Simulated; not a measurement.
Some values are withheld and marked by numbers in brackets.

### Angle-resolved view of the (110) face of zinc-blende AlAs (30-atom slab)

The cell holds 30 atoms: 15 As and 15 Al. Its edges and angles: a = 4.003 Å, b = 5.661 Å, c = 42.321 Å, α = 90.0°, β = 90.0°, γ = 90.0°. It derives from AlAs. How the cell was made: stoichiometric; both faces alike; atomic planes: 15.; then relaxed. Regions: L1, 2 atoms (1 Al and 1 As); L2, 2 atoms (1 Al and 1 As); L3, 2 atoms (1 Al and 1 As); mid, 2 atoms (1 Al and 1 As); rest, 22 atoms (11 Al and 11 As). Vacuum lies along c.

```yaml
method: DFT, PBEsol, plane-wave PAW, scalar-relativistic; PAW set soft_1
program: unnamed code
settings_of_one_run: cutoff 420 eV, 8×6×1 k-mesh, Fermi-Dirac occupations, smearing width 0.02 eV, photon energies (21.2, 100, 250, 1486.7, 5950) eV, gaussian fwhm 0.3 eV, lorentzian fwhm at zero 0.2 eV, lorentzian slope 0.05 eV per eV, sample temperature 300 K, light unpolarised, analyser angle 54.7 deg from the beam (unpolarised) or the polarisation (linear), emission gaussian fwhm 0.2 eV, DOS method Gaussian, spectral half width 0.1 eV, supercell matrix ([1, 0, 0], [0, 1, 0], [0, 0, 1]), primitive lattice ([4.002931, 0.0, 0.0], [0.0, 5.661, 0.0], [0.0, 0.0, 42.32052]) Å, paw, PAW set soft 1
cost: 2 runs, 15 min in all on 4 threads of Arm Neoverse V1, shared host (the runs of this entry)
notes: The program’s warnings: xc potential rough in thin density. The affinity uses the Kohn–Sham gap, which is too small, so the true affinity is lower and the true ionisation potential usually higher.
ionisation_potential: 5.35 eV
electron_affinity_kohn_sham: [1]
```

**Question.** What are the withheld values?

[1] electron affinity (Kohn–Sham) (AlAs): 4.46 eV. The valence top of the (110) face of zinc-blende AlAs (30-atom slab) lies 5.35 eV below the vacuum and the lowest empty level 4.46 eV.

[Logs are printed without paths, hosts, clocks, repeated set-up lines and the standing remarks that a program may print on its own settings, such as how far it seeks lower states.]

[Hosts, paths, dates, database ids (printed as entryN), source tags and the programs' standing remarks are cut or masked in the printed files.]

[Maps of the electrostatic potential energy from the program leave out the sawtooth potential of an applied field or a dipole correction, so their vacuum need not be flat; work functions include it.]
